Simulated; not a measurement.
# Changing one interface of ZrN/WS2/TaN, part 6 of 9

Aim: how does a layer inserted at one face change the conductance of ZrN/WS2/TaN? The lower electrode is ZrN rock salt(111), the upper one TaN rock salt(111); the barrier is WS2 3R layers (two layers in the relaxed core). In the first transport cell, after relaxation, the nearest pair of electrode and barrier is N–S at 3.37 Å, at a slant, too long for a bond, at the lower face and Ta–S at 2.66 Å, at a slant, at the upper one. A gap without bonds adds to the barrier. Added layers are forced onto the same net, whatever their own spacing. All share a net of side 3.253 Å, which strains the lower electrode by +0.0 %, the upper one by +4.1 % and the barrier by +2.6 %, against typed lattice constants near PBE's. The first steps treat the bulk electrodes alone.

PBE+D3(BJ) DFT, plane waves, PAW files (the session's first sound run).

So far, transmission at the Fermi level (a spin, zone mean): step 5 (transmission over a wide range of energy, inserted clean, atomic planes in the …) 0.0147; step 6 (conductance, inserted clean, atomic planes in the barrier 6) 0.00393. Also channels of the lower lead: step 5 1.38; step 6 1.37.

**7. Relaxing the interfaces, 16 atoms, inserted 2 monolayer of Ta at the left face**

This step: PBE+D3(BJ) DFT, plane waves, PAW files.

System of this step: ZrN/2 monolayer of Ta/WS2/TaN. The cell holds 16 atoms: 2 Zr, 4 N, 4 Ta, 4 S and 2 W. Cell: a = 3.253 Å, b = 3.253 Å, c = 42.845 Å, α = 90.0°, β = 90.0°, γ = 120.0°. Vacuum lies along c.

The new interface needs a relaxation of its own, since bond lengths at the faces set the dipole and the overlap. A short slab in vacuum serves: only the barrier and the layers next to it are taken over, and later cells can add or drop layers in the barrier's middle. The dipole correction removes the field that unlike faces would set up across the vacuum. Dispersion is added because the sheets are held by van der Waals forces.

input.yaml reads:

```yaml
crystal:
  lattice:
    - [3.253, 0.0, 0.0]
    - [-1.6265, 2.8171806385, 0.0]
    - [0.0, 0.0, 42.8453602629]
  atoms:
    - { symbol: Zr, position: [0.33333333, 0.66666667, 0.1867180005] }
    - { symbol: "N", position: [0.66666667, 0.33333333, 0.2177089261] }
    - { symbol: Zr, position: [0.0, 0.0, 0.2486998516] }
    - { symbol: "N", position: [0.33333333, 0.66666667, 0.2796907772] }
    - { symbol: Ta, position: [0.66666667, 0.33333333, 0.3167728122] }
    - { symbol: Ta, position: [0.0, 0.0, 0.3739085203] }
    - { symbol: S, position: [0.33333333, 0.66666667, 0.4415937955] }
    - { symbol: W, position: [0.0, 0.0, 0.4782372031] }
    - { symbol: S, position: [0.33333333, 0.66666667, 0.5148806107] }
    - { symbol: S, position: [0.0, 0.0, 0.5855222543] }
    - { symbol: W, position: [0.66666667, 0.33333333, 0.6221656619] }
    - { symbol: S, position: [0.0, 0.0, 0.6588090695] }
    - { symbol: Ta, position: [0.33333333, 0.66666667, 0.7264943447] }
    - { symbol: "N", position: [0.66666667, 0.33333333, 0.7554235629] }
    - { symbol: Ta, position: [0.0, 0.0, 0.7843527812] }
    - { symbol: "N", position: [0.33333333, 0.66666667, 0.8132819995] }
kpoints:
  mp_grid: { grid: [8, 8, 1] }
scf:
  occupations: { method: fermi_dirac, width: 0.1 }
  max_iter: 150
hamiltonian:
  xc: pbe
  dispersion: d3bj
efield:
  axis: 3
  dipole_correction: true
relax:
  f_tol: 0.04
  max_steps: 60
output:
  forces: true
```

Started as:

```
> dft run input.yaml --threads 4 --pin off --max-ram 10240MiB --backend cpu --events-out ev --progress --plain --runs-dir out
```

Numbers of over 12 decimals in the logs are rounded to 6 here.

What it wrote:

```text
[...]
Crystal: 16 atoms, lattice volume = 392.647 Å³
Basis set: ecut = 420 eV, 7847 PW (Γ), exchange–correlation on 48×48×576 points (8 copies of the dense FFT grid, shifted against one another)
Bands: 90, of which v1, the nominal top of the filled ones, is band 74 counted from 1 (73 counted from 0)
Symmetry: 6 space group operations
[...]
k-points: 10 of 64 (time reversal used)
[...]
SCF iter   1: F=—  HF=-74024.407895 eV  |F-HF|=—  |Δ(HF+E_count)|=         —  Δρ=9.09e-3  dr2=1.02e1  ethr=1.77e-3  p=-0.091 e·Å  D=-4.21e-2 V/Å  ΔV_dip=1.80 eV  dr2_dipole=5.32e0  V_vac-E_F(+/−)=6.79/5.00 eV  ⟨swp⟩=8.1  Hψ=4461  notcnv=0
[...]
SCF iter   9: F=-74024.176992 eV  HF=-74024.176993 eV  |F-HF|=1.26e-6  |Δ(HF+E_count)|=   2.12e-6  Δρ=1.52e-5  dr2=2.65e-6  ethr=2.70e-8  p=-0.166 e·Å  D=-7.65e-2 V/Å  ΔV_dip=3.28 eV  dr2_dipole=2.43e-7  V_vac-E_F(+/−)=7.64/4.36 eV  ⟨swp⟩=5.0  Hψ=2934  notcnv=0
[...]
SCF 1 converged in 9 iterations: F = -74024.176992 eV  dr2 = 2.65e-6
[...]
relax step   1: F+E_penalty+E_count = -74024.17699165 eV  Δ(F+E_penalty+E_count) = +0.000e0 eV  max|allowed force component| = 4.538e0 eV/Å  Δτ_max = 0.0000 Å  (9 SCF iters, dr2 threshold 4.00e-5 eV, accepted)
[...]
SCF iter   7: F=-74025.590978 eV  HF=-74025.591059 eV  |F-HF|=8.11e-5  |Δ(HF+E_count)|=   1.52e-5  Δρ=5.23e-5  dr2=7.46e-5  ethr=6.76e-8  p=-0.095 e·Å  D=-4.36e-2 V/Å  ΔV_dip=1.87 eV  dr2_dipole=1.81e-5  V_vac-E_F(+/−)=6.21/4.35 eV  ⟨swp⟩=4.0  Hψ=3557  notcnv=0
[...]
SCF 2 converged in 7 iterations: F = -74025.590978 eV  dr2 = 7.46e-5
relax step   2: F+E_penalty+E_count = -74025.59097818 eV  Δ(F+E_penalty+E_count) = -1.414e0 eV  max|allowed force component| = 1.255e0 eV/Å  Δτ_max = 0.2000 Å  (7 SCF iters, dr2 threshold 1.00e-4 eV, accepted)
[...]
SCF iter   8: F=-74026.017462 eV  HF=-74026.017521 eV  |F-HF|=5.91e-5  |Δ(HF+E_count)|=   3.53e-6  Δρ=3.26e-5  dr2=3.61e-5  ethr=6.65e-8  p=-0.073 e·Å  D=-3.36e-2 V/Å  ΔV_dip=1.44 eV  dr2_dipole=2.95e-5  V_vac-E_F(+/−)=5.79/4.35 eV  ⟨swp⟩=3.8  Hψ=3419  notcnv=0
[...]
SCF 3 converged in 8 iterations: F = -74026.017462 eV  dr2 = 3.61e-5
[...]
relax step   3: F+E_penalty+E_count = -74026.01746214 eV  Δ(F+E_penalty+E_count) = -4.265e-1 eV  max|allowed force component| = 3.728e-1 eV/Å  Δτ_max = 0.1959 Å  (8 SCF iters, dr2 threshold 9.84e-5 eV, accepted)
[... from here on, the SCF cycles and remarks between the steps are left out ...]
relax step   4: F+E_penalty+E_count = -74026.18772542 eV  Δ(F+E_penalty+E_count) = -1.703e-1 eV  max|allowed force component| = 4.835e-1 eV/Å  Δτ_max = 0.1925 Å  (9 SCF iters, dr2 threshold 1.06e-5 eV, accepted)
relax step   5: F+E_penalty+E_count = -74026.43973968 eV  Δ(F+E_penalty+E_count) = -2.520e-1 eV  max|allowed force component| = 8.432e-1 eV/Å  Δτ_max = 0.1950 Å  (8 SCF iters, dr2 threshold 2.06e-5 eV, accepted)
relax step   6: F+E_penalty+E_count = -74026.83226689 eV  Δ(F+E_penalty+E_count) = -3.925e-1 eV  max|allowed force component| = 8.600e-1 eV/Å  Δτ_max = 0.1949 Å  (7 SCF iters, dr2 threshold 1.00e-4 eV, accepted)
relax step   7: F+E_penalty+E_count = -74027.33243476 eV  Δ(F+E_penalty+E_count) = -5.002e-1 eV  max|allowed force component| = 1.494e0 eV/Å  Δτ_max = 0.1948 Å  (6 SCF iters, dr2 threshold 1.00e-4 eV, accepted)
relax step   8: F+E_penalty+E_count = -74027.84560132 eV  Δ(F+E_penalty+E_count) = -5.132e-1 eV  max|allowed force component| = 5.749e-1 eV/Å  Δτ_max = 0.1946 Å  (6 SCF iters, dr2 threshold 1.00e-4 eV, accepted)
relax step   9: F+E_penalty+E_count = -74027.96775706 eV  Δ(F+E_penalty+E_count) = -1.222e-1 eV  max|allowed force component| = 8.507e-1 eV/Å  Δτ_max = 0.1949 Å  (6 SCF iters, dr2 threshold 4.89e-5 eV, accepted)
relax step  10: F+E_penalty+E_count = -74028.03394827 eV  Δ(F+E_penalty+E_count) = -6.619e-2 eV  max|allowed force component| = 6.557e-2 eV/Å  Δτ_max = 0.1522 Å  (6 SCF iters, dr2 threshold 1.00e-4 eV, accepted)
relax step  11: F+E_penalty+E_count = -74028.07247007 eV  Δ(F+E_penalty+E_count) = -3.852e-2 eV  max|allowed force component| = 2.767e-1 eV/Å  Δτ_max = 0.1952 Å  (11 SCF iters, accepted)
relax step  12: F+E_penalty+E_count = -74028.12252959 eV  Δ(F+E_penalty+E_count) = -5.006e-2 eV  max|allowed force component| = 2.265e-1 eV/Å  Δτ_max = 0.1951 Å  (9 SCF iters, dr2 threshold 4.78e-6 eV, accepted)
relax step  13: F+E_penalty+E_count = -74028.17266662 eV  Δ(F+E_penalty+E_count) = -5.014e-2 eV  max|allowed force component| = 1.765e-1 eV/Å  Δτ_max = 0.1950 Å  (8 SCF iters, dr2 threshold 3.44e-5 eV, accepted)
relax step  14: F+E_penalty+E_count = -74028.20336811 eV  Δ(F+E_penalty+E_count) = -3.070e-2 eV  max|allowed force component| = 5.201e-2 eV/Å  Δτ_max = 0.1952 Å  (8 SCF iters, dr2 threshold 1.89e-5 eV, accepted)
relax step  15: F+E_penalty+E_count = -74028.20047233 eV  Δ(F+E_penalty+E_count) = +2.896e-3 eV  max|allowed force component| = 2.647e-1 eV/Å  Δτ_max = 0.0946 Å  (10 SCF iters, rejected (line search))
relax step  16: F+E_penalty+E_count = -74028.20331040 eV  Δ(F+E_penalty+E_count) = +5.771e-5 eV  max|allowed force component| = 1.671e-1 eV/Å  Δτ_max = 0.0473 Å  (10 SCF iters, rejected (line search))
relax step  17: F+E_penalty+E_count = -74028.20337318 eV  Δ(F+E_penalty+E_count) = -5.073e-6 eV  max|allowed force component| = 5.203e-2 eV/Å  Δτ_max = 0.0000 Å  (9 SCF iters, accepted)
relax step  18: F+E_penalty+E_count = -74028.20329239 eV  Δ(F+E_penalty+E_count) = +8.079e-5 eV  max|allowed force component| = 1.298e-1 eV/Å  Δτ_max = 0.0109 Å  (6 SCF iters, rejected (line search))
relax step  19: F+E_penalty+E_count = -74028.20395915 eV  Δ(F+E_penalty+E_count) = -5.860e-4 eV  max|allowed force component| = 2.491e-2 eV/Å  Δτ_max = 0.0053 Å  (6 SCF iters, accepted)
[...]
SCF iter   9: F=-74028.205350 eV  HF=-74028.205350 eV  |F-HF|=3.54e-8  |Δ(HF+E_count)|=   4.62e-8  Δρ=2.12e-6  dr2=8.16e-8  ethr=6.76e-11  p=-0.077 e·Å  D=-3.53e-2 V/Å  ΔV_dip=1.51 eV  dr2_dipole=1.05e-8  V_vac-E_F(+/−)=5.88/4.37 eV  ⟨swp⟩=4.1  Hψ=4027  notcnv=0
SCF 20 converged in 9 iterations: F = -74028.205350 eV  dr2 = 8.16e-8
relax step  20: F+E_penalty+E_count = -74028.20534981 eV  Δ(F+E_penalty+E_count) = -1.391e-3 eV  max|allowed force component| = 1.712e-2 eV/Å  Δτ_max = 0.0483 Å  (9 SCF iters, accepted)
SCF converged after 9 iterations
Free energy (F): -74028.205350 eV
[...]
Internal energy: -74027.922955 eV  (E = F + TS)
E sigma→0 (E₀):  -74028.064152 eV
Entropy (-TS):   -0.282395 eV (-17.650 meV/atom)
Fermi energy:    7.552191 eV
Dipole field:    D = -0.035415 V/Å  (p = -0.076846 e·Å, saw-weighted, corrected)
Work function:   Φ+ = 5.8799 eV   Φ− = 4.3625 eV
[...]
--- Forces (eV/Å), atoms counted from 1 ---
  atom   1  Zr     0.00000000    -0.00000000     0.00219417
  atom   2  N      0.00000000     0.00000000     0.00949899
  atom   3  Zr     0.00000000     0.00000000     0.00591205
  atom   4  N      0.00000000     0.00000000    -0.00233472
  atom   5  Ta     0.00000000     0.00000000    -0.01711807
  atom   6  Ta    -0.00000000    -0.00000000     0.00873803
  atom   7  S      0.00000000    -0.00000000    -0.00696615
  atom   8  W      0.00000000    -0.00000000     0.00090346
  atom   9  S      0.00000000     0.00000000    -0.00300523
  atom  10  S      0.00000000     0.00000000     0.00091763
  atom  11  W     -0.00000000    -0.00000000     0.00518009
  atom  12  S      0.00000000    -0.00000000     0.00035362
  atom  13  Ta    -0.00000000    -0.00000000     0.00526578
  atom  14  N      0.00000000     0.00000000    -0.00961108
  atom  15  Ta     0.00000000    -0.00000000    -0.00130250
  atom  16  N      0.00000000    -0.00000000     0.00141525
  max |Σ_I F_I| component: 4.13e-5 eV/Å
--- Relaxed structure (20 steps of the walk, 17 accepted, 0 SCFs on fresh bases) ---
  F+E_penalty+E_count = -74028.20534981 eV   max|allowed force component| = 1.712e-2 eV/Å
  atoms:
    - { symbol: Zr, position: [0.333333, 0.666667, 0.225223] }
    - { symbol: N, position: [0.666667, 0.333333, 0.254473] }
    - { symbol: Zr, position: [6.900572589527099e-17, -2.949029909160661e-17, 0.284607] }
    - { symbol: N, position: [0.333333, 0.666667, 0.316352] }
    - { symbol: Ta, position: [0.666667, 0.333333, 0.343394] }
    - { symbol: Ta, position: [3.7395032804178715e-17, -2.949029909160571e-17, 0.396845] }
    - { symbol: S, position: [0.333333, 0.666667, 0.434433] }
    - { symbol: W, position: [-3.2900654359133426e-17, -2.949029909160571e-17, 0.472330] }
    - { symbol: S, position: [0.333333, 0.666667, 0.507686] }
    - { symbol: S, position: [-4.724775664630567e-17, -2.949029909160577e-17, 0.573728] }
    - { symbol: W, position: [0.666667, 0.333333, 0.608526] }
    - { symbol: S, position: [-4.037198539022926e-17, -2.9490299091605776e-17, 0.649836] }
    - { symbol: Ta, position: [0.333333, 0.666667, 0.693792] }
    - { symbol: N, position: [0.666667, 0.333333, 0.720463] }
    - { symbol: Ta, position: [-9.866818381067487e-17, -2.949029909160459e-17, 0.751460] }
    - { symbol: N, position: [0.333333, 0.666667, 0.771111] }
```

Run time: 2.4 min. Hardware: 4 threads of Arm Neoverse V2, shared host; peak memory 1.2 GiB; 9.5 min of CPU time.

Relaxation path:

```
step  energy less that of the first step (eV)  largest force component (eV/Å)
   1                                   0.0000                          4.5381
   2                                  -1.4140                          1.2546
   3                                  -1.8405                          0.3728
   4                                  -2.0107                          0.4835
   5                                  -2.2627                          0.8432
   6                                  -2.6553                          0.8600
   7                                  -3.1554                          1.4944
   8                                  -3.6686                          0.5749
   9                                  -3.7908                          0.8507
  10                                  -3.8570                          0.0656
  11                                  -3.8955                          0.2767
  12                                  -3.9455                          0.2265
  13                                  -3.9957                          0.1765
  14                                  -4.0264                          0.0520
  15                                  -4.0235                          0.2647
  16                                  -4.0263                          0.1671
  17                                  -4.0264                          0.0520
  18                                  -4.0263                          0.1298
  19                                  -4.0270                          0.0249
  20                                  -4.0284                          0.0171
```

Relaxation steps 15, 16, 18 were tried and not accepted.

The run keeps the 6 symmetry operations that it works with, so distortions that break them were not tested.

The atoms that moved most (Å):

```
atom     dx     dy      dz  length
 N16  0.000  0.000  -1.807   1.807
 Zr1  0.000  0.000   1.650   1.650
  N2  0.000  0.000   1.575   1.575
  N4  0.000  0.000   1.571   1.571
 Zr3  0.000  0.000   1.538   1.538
 N14  0.000  0.000  -1.498   1.498
Ta15  0.000  0.000  -1.409   1.409
Ta13  0.000  0.000  -1.401   1.401
```

This step gave:

| Quantity | Value |
| --- | --- |
| free energy | -74028.2053 eV |
| Fermi energy | 7.552 eV |

The largest force component on a free atom ends at 0.017 eV/Å. At one or more of this run's solves the program warned of density in the dipole ramp over its bound, where dipole, forces and levels can be off.

(Part 6 of 9 ends here.)

[Logs are printed without paths, hosts, clocks, repeated set-up lines and the standing remarks that a program may print on its own settings, such as how far it seeks lower states.]

[Hosts, paths, dates, database ids (printed as entryN), source tags and the programs' standing remarks are cut or masked in the printed files.]
